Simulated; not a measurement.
# Band gap of Ga6As5P (zincblende [001] superlattice) from density functionals to GW

Wanted: a ladder of band gaps for Ga6As5P (zincblende [001] superlattice), from density functionals to G0W0.

Calculated with an electronic-structure code; density functionals, hybrids and G0W0, plane waves, PAW.

## Step 1: The starting structure

The cell holds 12 atoms: 6 Ga, 5 As and 1 P. Cell: a = 3.979 Å, b = 3.979 Å, c = 16.830 Å, α = 90.0°, β = 90.0°, γ = 90.0°. It derives from GaAs. Regions: GaAs, 10 atoms (5 Ga and 5 As); GaP, 2 atoms (1 Ga and 1 P). The structure's axis is c.

The structure was relaxed with PBEsol. The runs that relaxed it are not among those shown.

The logs state that the PAW files were generated under PBE.

## Step 2: PBEsol on the 6×6×2 mesh

Levels along a band path and on the mesh show where this functional puts the band edges.

This step: DFT, PBEsol, plane waves, PAW; PAW set soft_1.

The input, input.yaml:

```yaml
crystal:
  lattice:
    - [3.9792939425, 0.0, 0.0]
    - [0.0, 3.9792939425, 0.0]
    - [0.0, 0.0, 16.8298138015]
  atoms:
    - { symbol: Ga, position: [0.0, 0.0, 0.0391723872] }
    - { symbol: As, position: [0.5, 0.0, 0.1234835605] }
    - { symbol: Ga, position: [0.5, 0.5, 0.2077061762] }
    - { symbol: As, position: [0.0, 0.5, 0.2920803439] }
    - { symbol: Ga, position: [0.0, 0.0, 0.3764446862] }
    - { symbol: As, position: [0.5, 0.0, 0.460813568] }
    - { symbol: Ga, position: [0.5, 0.5, 0.5451824498] }
    - { symbol: As, position: [0.0, 0.5, 0.6295467921] }
    - { symbol: Ga, position: [0.0, 0.0, 0.7139209597] }
    - { symbol: As, position: [0.5, 0.0, 0.7981435755] }
    - { symbol: Ga, position: [0.5, 0.5, 0.8824547487] }
    - { symbol: P, position: [0.0, 0.5, 0.960813568] }
kpoints:
  mp_grid: { grid: [6, 6, 2] }
  band_path:
    path:
      - [[0.0, 0.0, 0.0], [0.0, 0.5, 0.0], [0.5, 0.5, 0.0], [0.0, 0.0, 0.0], [0.0, 0.0, 0.5], [0.0, 0.5, 0.5], [0.5, 0.5, 0.5], [0.0, 0.0, 0.5]]
      - [[0.0, 0.5, 0.0], [0.0, 0.5, 0.5]]
      - [[0.5, 0.5, 0.0], [0.5, 0.5, 0.5]]
    npoints: 10
hamiltonian:
  xc: pbesol
  pseudopotentials: { kind: paw, paw: { folder: soft_1 }, xc_functional: pbe }
scf:
  occupations: { method: fermi_dirac, width: 0.02 }
  n_extra_bands: 8
output:
  eigenvalues: true
  write_density: true
  write_potential: true
  elf: true
  volumetric_format: npy
```

Command:

```sh
dft run input.yaml --threads 2 --pin off --max-ram 73728MiB --backend cuda --events-out ev --progress --plain --runs-dir out --devices 1 --max-vram 13GiB
```

Numbers of over 12 decimals in the logs are rounded to 6 here.

What it wrote:

```text
scf.n_extra_bands = 8 over 79 filled bands (N_el = 158.0): the run solves 87 bands
GPUs: using 1 of 1 available (devices: 1).
Engine: dft, x86_64-unknown-linux-gnu
Pseudopotentials: kind: paw
Pseudopotential: Ga, paw, valence charge 13, recommended cutoff 420 eV (normal), soft_1/Ga.paw
Pseudopotential: As, paw, valence charge 15, recommended cutoff 420 eV (normal), soft_1/As.paw
Pseudopotential: P, paw, valence charge 5, recommended cutoff 420 eV (normal), soft_1/P.paw
Functional definition: PBEsol
  exchange = pbesol_x
  correlation = pbesol_c
device memory: the entry about to start is reckoned to put 4.3 GiB on a device that reports 53.4 GiB free (of which the cap on the GPU budget leaves the run 13.0 GiB)
GPU FFT provider: cuFFT
GPU libraries: cuBLAS 13.8.2, cuFFT 12.4.0, cuSOLVER 12.3.4
Crystal: 12 atoms, lattice volume = 266.496 Å³
Basis set: ecut = 420 eV, 5225 PW (Γ)
Bands: 87, of which v1, the nominal top of the filled ones, is band 79 counted from 1 (78 counted from 0)
Symmetry: 8 space group operations
Space group: P-4m2 (ITA 115), of the structure as read, at distance tolerance 6.4e-5 Å
k-points: 20 of 72
Non-local potential: Ga, projectors of the file, l = 0: 2, l = 1: 2, l = 2: 3, l = 3: 1
Non-local potential: As, projectors of the file, l = 0: 2, l = 1: 2, l = 2: 3, l = 3: 1
Non-local potential: P, projectors of the file, l = 0: 2, l = 1: 2, l = 2: 1
PAW form: soft (Blöchl's): semilocal exchange-correlation on the pseudo side does not see the compensation charge
PAW frozen core: Ga, regenerated for the run's functional, and the local potential with it (the file was generated under x = pbe(κ = 0.804, μ = 0.219515), c = pbe(β = 0.066725))
PAW frozen core: As, regenerated for the run's functional, and the local potential with it (the file was generated under x = pbe(κ = 0.804, μ = 0.219515), c = pbe(β = 0.066725))
PAW frozen core: P, regenerated for the run's functional, and the local potential with it (the file was generated under x = pbe(κ = 0.804, μ = 0.219515), c = pbe(β = 0.066725))
PAW one-centre angular grid: Ga, 590 points (default); XC on 64 Gauss nodes
PAW one-centre angular grid: As, 590 points (default); XC on 64 Gauss nodes
PAW one-centre angular grid: P, 110 points (default); XC on 64 Gauss nodes
Initial density: superposition of atomic densities (chi_scale 0.1, normalization cell, long waves kept (reshape's long-wave potential 0.32 eV rms))
Initial wavefunctions: pseudopotential atomic-orbital guess
GPU buffer pool allocated for 87480 grid points (all kernels)
GPU transforms: local potential and band sums: pruned to the plane-wave sphere, on 27×27×120
Functional: x = pbesol(κ = 0.804, μ = 0.123457), c = pbesol(β = 0.046)
SCF iter   1: F=—  HF=-47269.168727 eV  |F-HF|=—  |Δ(HF+E_count)|=         —  Δρ=4.38e-2  dr2=4.00e0  ethr=3.10e-3  ⟨swp⟩=6.5  Hψ=6828  notcnv=0
preconditioner: auto → Resta (q_TF=auto, 2.501 Å⁻¹)  ε∞=4.1  [insulator: Δε(μ)=0.530 eV  Ē_g=13.401 eV  σ=0.020 eV  W_gap=1.00  n_scr=84 (ndim 8)  ℏωp=23.6 eV  f_vac=0.000  D(μ)=0.00/eV (n_scr^D=0)  ε∞_Penn≈4.1]
SCF iter   2: F=—  HF=-47268.574055 eV  |F-HF|=—  |Δ(HF+E_count)|=   5.95e-1  Δρ=2.42e-2  dr2=1.06e0  ethr=2.53e-3  ⟨swp⟩=2.1  Hψ=2229  notcnv=0  defer=53
SCF iter   3: F=—  HF=-47268.369217 eV  |F-HF|=—  |Δ(HF+E_count)|=   2.05e-1  Δρ=5.99e-3  dr2=4.95e-1  ethr=6.72e-4  ⟨swp⟩=3.2  Hψ=2472  notcnv=0  defer=52
SCF iter   4: F=—  HF=-47268.308253 eV  |F-HF|=—  |Δ(HF+E_count)|=   6.10e-2  Δρ=1.98e-3  dr2=1.39e-2  ethr=3.14e-4  ⟨swp⟩=2.8  Hψ=2292  notcnv=0  defer=53
SCF iter   5: F=—  HF=-47268.313708 eV  |F-HF|=—  |Δ(HF+E_count)|=   5.45e-3  Δρ=9.20e-4  dr2=2.67e-3  ethr=8.79e-6  ⟨swp⟩=2.2  Hψ=3175  notcnv=0  defer=57
SCF iter   6: F=—  HF=-47268.313950 eV  |F-HF|=—  |Δ(HF+E_count)|=   2.42e-4  Δρ=3.79e-4  dr2=3.17e-4  ethr=1.69e-6  ⟨swp⟩=2.0  Hψ=3333  notcnv=0  defer=57
SCF iter   7: F=—  HF=-47268.313535 eV  |F-HF|=—  |Δ(HF+E_count)|=   4.15e-4  Δρ=9.75e-5  dr2=2.14e-5  ethr=2.01e-7  ⟨swp⟩=2.0  Hψ=2763  notcnv=0  defer=57
SCF iter   8: F=—  HF=-47268.314173 eV  |F-HF|=—  |Δ(HF+E_count)|=   6.38e-4  Δρ=4.11e-5  dr2=3.08e-6  ethr=1.35e-8  ⟨swp⟩=2.0  Hψ=3269  notcnv=0  defer=57
SCF iter   9: F=—  HF=-47268.314179 eV  |F-HF|=—  |Δ(HF+E_count)|=   5.67e-6  Δρ=1.40e-5  dr2=3.78e-7  ethr=1.95e-9  ⟨swp⟩=2.0  Hψ=3263  notcnv=0  defer=57
SCF iter  10: F=-47268.314179 eV  HF=-47268.314179 eV  |F-HF|=3.09e-9  |Δ(HF+E_count)|=   3.94e-7  Δρ=2.93e-6  dr2=2.75e-8  ethr=6.33e-11  ⟨swp⟩=9.9  Hψ=6927  notcnv=0
SCF 1 converged in 10 iterations: F = -47268.314179 eV  dr2 = 2.75e-8
[...]
device memory: the entry about to start is reckoned to put 3.6 GiB on a device that reports 55.5 GiB free (of which the cap on the GPU budget leaves the run 13.0 GiB)
NSCF: frozen V_eff on 93 k-points
SCF converged after 10 iterations
Free energy (F): -47268.314179 eV
Harris-Foulkes:  -47268.314179 eV  (|F-HF|=3.09e-9)
Internal energy: -47268.314179 eV  (E = F + TS)
E sigma→0 (E₀):  -47268.314179 eV
Fermi energy:    7.998207 eV
--- Per-component energies (eV) ---
  E_band       = -1681.194563
  E_kinetic    = 1229.958185
  E_local      = -20862.011450  (includes V_loc(G=0)·N_el)
  E_nonlocal   = -2479.605938
  E_hartree    = 12107.130379
  E_xc         = -799.576502
  E_vxc        = -766.779858  (∫ρ·V_xc dr)
  E_paw        = -22111.615030  (= ΣΔE_a)
  E_vpaw       = -3017.004150  (= ΣTr[D̂ρ^β])
  E_aug_tail   = -0.001287  (compensation charges beyond the density's cutoff)
  E_ewald      = -14362.648658
  E_core_change = 10.056122  (= ΣΔE_core)
  E_smearing   = -0.000000  (= −TS)
  E_closure    = 0.000000  (closes the sum)
  Σ components = -47268.314179   (vs F -47268.314179, Δ=0.00e0)
--- Band table (eV; the first three rows and the last of 20) ---
  k-point 0: bands = [... 75 lower, 6.7160, 7.6676, 7.6759, 7.6759, 8.3008, 8.9688, 9.0037, 9.2195, ... 4 higher]
  k-point 1: bands = [... 75 lower, 7.2716, 7.2716, 7.4021, 7.4021, 8.9004, 8.9717, 9.3721, 9.4652, ... 4 higher]
  k-point 2: bands = [... 75 lower, 6.7732, 6.8078, 6.9804, 7.5628, 9.2518, 9.6077, 9.6766, 9.8194, ... 4 higher]
  k-point 19: bands = [... 75 lower, 4.7473, 4.7651, 4.7977, 4.8224, 9.4448, 9.5716, 9.5929, 9.7321, ... 4 higher]
```

Wall time 9.2 s (1 × NVIDIA H100 80GB HBM3 (shared by 6 runs) with 2 threads of AMD EPYC 7R13 (Zen 3), shared host); peak memory 1.1 GiB; 7.2 s of CPU time.

The column dr2 measures how far the density is from self-consistency, as an energy; F and HF (Harris–Foulkes) agree once it is small.

This step gave:

| Item | Value |
| --- | --- |
| filled bands | 79 |
| gap | 0.6249 eV |
| valence top at | Γ |
| conduction bottom at | Γ |
| least direct gap | 0.6249 eV |

Over mesh and path the gap is 0.625 eV, direct, at k = Γ.

## Step 3: PBEsol+SOC on the 6×6×2 mesh

This run has two-component orbitals with spin-orbit coupling.

This step: DFT, PBEsol with spin-orbit coupling, plane waves, PAW; PAW set soft_1.

Changes to input.yaml since step 2:

```diff
@@ -22,17 +22,19 @@
     path:
-      - [[0.0, 0.0, 0.0], [0.0, 0.5, 0.0], [0.5, 0.5, 0.0], [0.0, 0.0, 0.0], [0.0, 0.0, 0.5], [0.0, 0.5, 0.5], [0.5, 0.5, 0.5], [0.0, 0.0, 0.5]]
-      - [[0.0, 0.5, 0.0], [0.0, 0.5, 0.5]]
-      - [[0.5, 0.5, 0.0], [0.5, 0.5, 0.5]]
-    npoints: 10
+      - [0.0, 0.0, 0.0]
+      - [0.0, 0.5, 0.0]
+      - [0.5, 0.5, 0.0]
+      - [0.0, 0.0, 0.5]
+      - [0.0, 0.5, 0.5]
+      - [0.5, 0.5, 0.5]
+    npoints: 1
 hamiltonian:
   xc: pbesol
-  pseudopotentials: { kind: paw, paw: { folder: soft_1 }, xc_functional: pbe }
+  pseudopotentials: { kind: paw_fr, paw: { folder: soft_1 }, xc_functional: pbe }
 scf:
   occupations: { method: fermi_dirac, width: 0.02 }
-  n_extra_bands: 8
+  n_extra_bands: 16
+magnetization:
+  noncollinear: true
+  spin_orbit: true
 output:
   eigenvalues: true
-  write_density: true
-  write_potential: true
-  elf: true
-  volumetric_format: npy
```

What it wrote:

```text
[...]
GPUs: using 1 of 1 available (devices: 1).
[...]
non-collinear run that drives no moment, with spin-orbit: no starting moment large enough to seed its density (crystal.atoms[].spin), no starting occupations that ask for one, no magnetisation constraint and no magnetic field, so the semilocal B_xc is pinned to zero
[...]
GPU FFT provider: cuFFT
GPU libraries: cuBLAS 13.8.2, cuFFT 12.4.0, cuSOLVER 12.3.4
Crystal: 12 atoms, lattice volume = 266.496 Å³
Basis set: ecut = 420 eV, 5225 PW (Γ)
Bands: 174, of which v1, the nominal top of the filled ones, is band 158 counted from 1 (157 counted from 0)
Symmetry: 8 space group operations + 8 with time reversal
[...]
k-points: 20 of 72
Projection manifold: j_resolved (fully-relativistic pseudo-atomic orbitals)
[...]
GPU buffer pool allocated for 87480 grid points (all kernels)
[...]
site 7: m = (+0.0000, +0.0000, +0.0000) μB, |m| = 0.0000 μB  (R = 1.01 Å)
  site 8: m = (+0.0000, +0.0000, +0.0000) μB, |m| = 0.0000 μB  (R = 1.01 Å)
  site 9: m = (+0.0000, +0.0000, +0.0000) μB, |m| = 0.0000 μB  (R = 1.01 Å)
  site 10: m = (+0.0000, +0.0000, +0.0000) μB, |m| = 0.0000 μB  (R = 0.98 Å)
  site 11: m = (+0.0000, +0.0000, +0.0000) μB, |m| = 0.0000 μB  (R = 0.98 Å)
Free energy (F): -47269.377057 eV
[...]
Internal energy: -47269.377057 eV  (E = F + TS)
E sigma→0 (E₀):  -47269.377057 eV
Entropy (-TS):   -0.000000 eV (-0.000 meV/atom)
Fermi energy:    8.044457 eV
[...]
--- Band table (eV; the first three rows and the last of 20) ---
  k-point 0: bands = [... 154 lower, 7.7675, 7.7675, 7.7771, 7.7771, 8.3022, 8.3022, 8.9687, 8.9687, ... 12 higher]
  k-point 1: bands = [... 154 lower, 7.3470, 7.3470, 7.4935, 7.4935, 8.9002, 8.9002, 8.9714, 8.9714, ... 12 higher]
  k-point 2: bands = [... 154 lower, 6.9511, 6.9849, 7.5737, 7.5750, 9.2511, 9.2514, 9.5954, 9.6184, ... 12 higher]
  k-point 19: bands = [... 154 lower, 4.8095, 4.8095, 4.8358, 4.8358, 9.4426, 9.4426, 9.5726, 9.5726, ... 12 higher]
[key lines of the parts left out:]
SCF converged after 11 iterations
Magnetization: |M| = 0.0000 μB,  M = (+0.0000, +0.0000, +0.0000) μB
```

It took 7.9 s on 1 × NVIDIA H100 80GB HBM3 (shared by 6 runs) with 2 threads; peak memory 1.2 GiB.

Numbers from this step:

| Item | Value |
| --- | --- |
| gap | 0.5251 eV |
| valence top at | Γ |
| conduction bottom at | Γ |
| least direct gap | 0.5251 eV |

Over mesh and listed points the gap is 0.525 eV, direct, at k = Γ. PBEsol+SOC against PBEsol: 0.525 − 0.625 = −0.100 eV, with the same mesh, set of files (read in its fully relativistic form for the spin-orbit run) and cutoff, and both edges at the same k points. The spin-orbit run sees mesh and listed points alone, so its gap is an upper bound: the coupling can move an edge off these points, the more so as this crystal has no centre of inversion, and the change over the zone, its sign included where it is small, is not known.

## Step 4: HSE06 on the 4×4×2 mesh

HSE06 mixes in a quarter of exact exchange at short range.

This step: DFT, HSE06, plane waves, PAW; PAW set soft_1.

Changes to input.yaml since step 3:

```diff
@@ -19,3 +19,3 @@
 kpoints:
-  mp_grid: { grid: [6, 6, 2] }
+  mp_grid: { grid: [4, 4, 2] }
   band_path:
@@ -30,10 +30,7 @@
 hamiltonian:
-  xc: pbesol
-  pseudopotentials: { kind: paw_fr, paw: { folder: soft_1 }, xc_functional: pbe }
+  xc: hse06
+  pseudopotentials: { kind: paw, paw: { folder: soft_1 } }
 scf:
-  occupations: { method: fermi_dirac, width: 0.02 }
-  n_extra_bands: 16
-magnetization:
-  noncollinear: true
-  spin_orbit: true
+  occupations: { method: fixed }
+  n_extra_bands: 8
 output:
```

What it wrote:

```text
[...]
GPUs: using 1 of 1 available (devices: 1).
[...]
davidson cushion auto → on  (no smearing: the cushion is to keep the highest requested band from converging to the state above it; pin scf.eigensolver.cushion to override)
[...]
GPU FFT provider: cuFFT
GPU libraries: cuBLAS 13.8.2, cuFFT 12.4.0, cuSOLVER 12.3.4
Crystal: 12 atoms, lattice volume = 266.496 Å³
Basis set: ecut = 420 eV, 5225 PW (Γ)
[...]
Fermi energy:    7.403190 eV
[...]
--- Band table (eV; the first three rows and the last of 12) ---
  k-point 0: bands = [... 75 lower, 6.3767, 7.3883, 7.3883, 7.4032, 9.0052, 9.4509, 9.4583, 9.6851, ... 4 higher]
  k-point 1: bands = [... 75 lower, 6.9600, 6.9600, 7.1114, 7.1114, 9.3742, 9.4157, 9.8916, 10.0163, ... 4 higher]
  k-point 2: bands = [... 75 lower, 6.4720, 6.5242, 6.5659, 7.0973, 9.7807, 9.8505, 10.0405, 10.4348, ... 4 higher]
  k-point 11: bands = [... 75 lower, 4.2517, 4.2817, 4.3143, 4.3376, 9.8961, 10.0254, 10.0451, 10.1858, ... 4 higher]
[key lines of the parts left out:]
Free energy (F): -47748.352610 eV
```

The job ended after 60 s (1 × NVIDIA H100 80GB HBM3 (shared by 6 runs) with 2 threads; peak memory 2.1 GiB).

Numbers from this step:

```
gap                     : 1.602 eV
valence top at          : Γ
conduction bottom at    : Γ
least direct gap        : 1.602 eV
exact-exchange fraction : 0.25
```

Over mesh and listed points the gap is 1.602 eV, direct, at k = Γ. HSE06 against PBEsol: 1.602 − 0.625 = +0.977 eV. The runs also differ in mesh (6×6×2 and 4×4×2), so how much of this comes from the functional alone is not known.

## Step 5: G0W0@PBEsol, 4×4×2 mesh, 1111 empty bands, screening to 150 eV, PAW set soft_1 files

G0W0 replaces the xc potential by a self-energy built once from the orbitals of the start. Levels are corrected in the window of bands that the input names, at points of the mesh.

This step: G0W0 on PBEsol, plane waves, PAW; PAW set soft_1.

Changes to input.yaml since step 4:

```diff
@@ -20,18 +20,12 @@
   mp_grid: { grid: [4, 4, 2] }
-  band_path:
-    path:
-      - [0.0, 0.0, 0.0]
-      - [0.0, 0.5, 0.0]
-      - [0.5, 0.5, 0.0]
-      - [0.0, 0.0, 0.5]
-      - [0.0, 0.5, 0.5]
-      - [0.5, 0.5, 0.5]
-    npoints: 1
 hamiltonian:
-  xc: hse06
-  pseudopotentials: { kind: paw, paw: { folder: soft_1 } }
+  xc: pbesol
+  pseudopotentials: { kind: paw, paw: { folder: soft_1 }, xc_functional: pbe }
 scf:
   occupations: { method: fixed }
-  n_extra_bands: 8
-output:
-  eigenvalues: true
+gw:
+  n_empty_bands: 1111
+  ecut_chi: 150.0
+  qp_bands: [v4, c4]
+  qp_kpoints: band_edges
+  screening: { model: contour_deformation }
```

What it wrote:

```text
GPUs: using 1 of 1 available (devices: 1).
[...]
GPU FFT provider: cuFFT
GPU libraries: cuBLAS 13.8.2, cuFFT 12.4.0, cuSOLVER 12.3.4
Crystal: 12 atoms, lattice volume = 266.496 Å³
Basis set: ecut = 420 eV, 5225 PW (Γ)
Bands: 95, of which v1, the nominal top of the filled ones, is band 79 counted from 1 (78 counted from 0)
Symmetry: 8 space group operations
[...]
k-points: 12 of 32
[...]
0    83      9.2244    -7.3357    -3.8959   -11.2867  0.7732     9.2796     9.2794  root
[...]
11    80      9.4488    -7.2832    -3.8505   -11.1633  0.7735     9.4784     9.4784  root
    11    81      9.5775    -7.1428    -3.8572   -11.0137  0.7745     9.5912     9.5912  root
    11    82      9.5990    -7.1946    -3.8517   -11.0591  0.7744     9.6118     9.6118  root
    11    83      9.7357    -7.0535    -3.8978   -10.9557  0.7729     9.7401     9.7401  root
[key lines of the parts left out:]
SCF converged after 10 iterations
Free energy (F): -47268.021674 eV
Fermi energy:    7.690773 eV
```

Run time: 2.2 min. Hardware: 1 × NVIDIA H100 80GB HBM3 (shared by 6 runs) with 2 threads; peak memory 5.1 GiB.

This step gave:

| Item | Value |
| --- | --- |
| bands summed | 1190 |
| RPA ε∞ on this mesh (eigenvalues) | 32.20, 38.28, 38.28 |
| plane waves in the screening matrix | 1093 |
| G0W0 gap over the corrected points | 1.399 eV |
| k of the valence top | 0, 0, 0 |
| k of the conduction bottom | 0, 0, 0 |
| starting gap on the mesh | 0.6189 eV |
| Z at the valence top | 0.7607 |
| Z at the conduction bottom | 0.7711 |
| least direct G0W0 gap over the corrected points | 1.399 eV |

Over 8 of 12 irreducible mesh points the G0W0 gap is 1.399 eV, direct, at k = Γ. The PBEsol gap of this run on the mesh is 0.619 eV. Other states bound it: the two that bound the G0W0 gap lie 0.634 eV apart in PBEsol, so state for state the correction is 1.399 − 0.634 = +0.765 eV, while gap against gap it is 1.399 − 0.619 = +0.780 eV.

(Part 1 of 2 ends here.)

[Paths, hosts, dates, memory and timing lines, banners, echoed tables and standing remarks are left out of the program output.]

[Logs are printed without paths, hosts, clocks, repeated set-up lines and the standing remarks that a program may print on its own settings, such as how far it seeks lower states.]

[Runs of the session that timed out or met a known fault of the program may be left out.]

[Cells called generated may have been cut or substituted from an entry of the Crystallography Open Database or the Materials Project.]

[Hosts, paths, dates, database ids (printed as entryN), source tags and the programs' standing remarks are cut or masked in the printed files.]

[Where an RPA ε∞ is given, it is that of the G0W0 mesh and is not shown converged in it. Names of k-points follow the symmetry that the program found, which can be lower than the space group named. Band edges on a path are those of the sampled points; other points can move an edge, and change direct to indirect where valleys lie close.]

[Hybrid gaps are those of their k-mesh and are not shown converged in it.]
